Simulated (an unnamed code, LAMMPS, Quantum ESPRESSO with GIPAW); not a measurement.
# B10Ca5O20: which units give the 11B lines?

The model is a borate glass of 35 atoms, B10Ca5O20, relaxed by DFT. Its 11B parameters were calculated by GIPAW (PBE, shifts against BF3·OEt2), field gradients by PAW.

Simulated spectrum: 11B fast MAS, 9.4 T (128.4 MHz), central transition to second order, lines broadened by 1.8 ppm; rigid lattice, with dipolar and J couplings and satellite transitions left out.

δ (ppm), intensity and a bar:
```
     24.0       0.00 
     22.7       0.00 
     21.5       0.00 
     20.3       0.00 
     19.1       0.00 
     17.9       0.01 
     16.7       0.02 
     15.4       0.07 ##
     14.2       0.16 #####
     13.0       0.21 ######
     11.8       0.26 ########
     10.6       0.37 ###########
      9.4       0.43 #############
      8.2       0.41 ############
      6.9       0.41 ############
      5.7       0.44 #############
      4.8       0.46 ##############
      4.5       0.46 ##############
      3.3       0.41 ############
      2.1       0.38 ###########
      0.9       0.53 ################
     -0.4       0.98 #############################
     -0.6       1.00 ##############################
     -1.6       0.73 ######################
     -2.8       0.35 ###########
     -4.0       0.18 #####
     -5.2       0.08 ##
     -6.4       0.05 #
     -7.7       0.03 #
     -8.9       0.02 
    -10.1       0.01 
    -11.3       0.00 
    -12.5       0.00 
    -13.7       0.00 
    -15.0       0.00 
    -16.2       0.00 
    -17.4       0.00 
    -18.5       0.00
```

Well-separated maxima, weaker and overlapping ones left out (ppm: height): 4.8: 0.46, -0.6: 1.00.

```tsv
line	δ_iso (ppm)	span on the shift scale (ppm)	|C_Q| (MHz)	η_Q
1	16.9	29.2	2.56	0.40
2	16.6	37.9	2.40	0.47
3	15.6	43.5	2.40	0.52
4	15.5	64.7	2.20	0.60
5	14.8	64.0	2.18	0.82
6	14.0	9.3	2.53	0.01
7	13.6	59.4	2.30	0.79
8	1.6	18.1	1.15	0.97
9	0.9	20.7	1.16	0.74
10	-0.4	6.9	0.26	0.38
```

Q: Sort the B atoms by their surroundings.

In the model: B[3]: lines 1, 2, 3, 4, 5, 6, 7; B[4]: lines 8, 9, 10. The classes stand apart in shift or in quadrupolar coupling.

```tsv
atom	surroundings	further	mean bond (Å)	bridge angle (°)	δ_iso (ppm)
B6	B[3]	next 3 B	1.380	129	16.9
B1	B[3]	next 2 B	1.387	136	16.6
B4	B[3]	next 2 B	1.390	141	15.6
B9	B[3]	next 2 B	1.394	137	15.5
B10	B[3]	next 2 B	1.386	124	14.8
B3	B[3]	next 3 B	1.369	136	14.0
B2	B[3]	next 2 B	1.375	144	13.6
B8	B[4]	next 3 B	1.498	140	1.6
B7	B[4]	next 3 B	1.494	143	0.9
B5	B[4]	next 4 B	1.490	131	-0.4
```

Higher coordination shields B: the mean shift drops by 15 ppm for each further neighbour. Planar BO3 has the far larger coupling (P_Q 2.5 against 0.9 MHz), which broadens its line and pulls it towards the narrow BO4 line, the more so the weaker the magnet. The shares of structural units belong to this one small cell, cooled at 20 K/ps, and are not those of a real glass; strain and the lack of motion tend to raise C_Q of tetrahedral and modifier sites. Four-coordinate boron with a non-bridging oxygen, which this model holds, is rare in real glasses and comes from the quench potential. The cell's shape was held, which leaves principal stresses that differ by up to 7.4 GPa. The response used a single k-point, (¼, ¼, ¼). In tests on three oxide cells of about 25 atoms that left errors of 1 to 3.5 ppm on Si and Al, under 1 ppm on B, Li and H and 5 to 12 ppm on O (r.m.s., against a shifted 2×2×2 mesh); other nuclei were not tested. Spans missed by up to 10 ppm on Si and Al and by tens of ppm on O, so none are given for anions. The reference line of 11B has a scatter of 0.18 ppm.

Measured cost of this study's runs, whether or not they are used above (PBE, CaB2O4, 35 atoms), on shared hosts:

| program | run | k-mesh | cutoff | hardware | wall time |
| --- | --- | --- | --- | --- | --- |
| unnamed code | SCF and fields at the nuclei | 2×2×2 | 420 eV | 2 threads of Intel Xeon at 2.30GHz | 15 s |

Each time is that of one step. Some steps read the files of earlier runs, which need not all be listed here.

[Logs are printed without paths, hosts, clocks, repeated set-up lines and the standing remarks that a program may print on its own settings, such as how far it seeks lower states.]

[Hosts, paths, dates, database ids (printed as entryN), source tags and the programs' standing remarks are cut or masked in the printed files.]

[Where a shifted k mesh is named, it is that of the shielding runs; field gradients and relaxations by the unnamed code can have run on the unshifted mesh.]

[This study's Quantum ESPRESSO runs used a patched development version (8.0dev).]
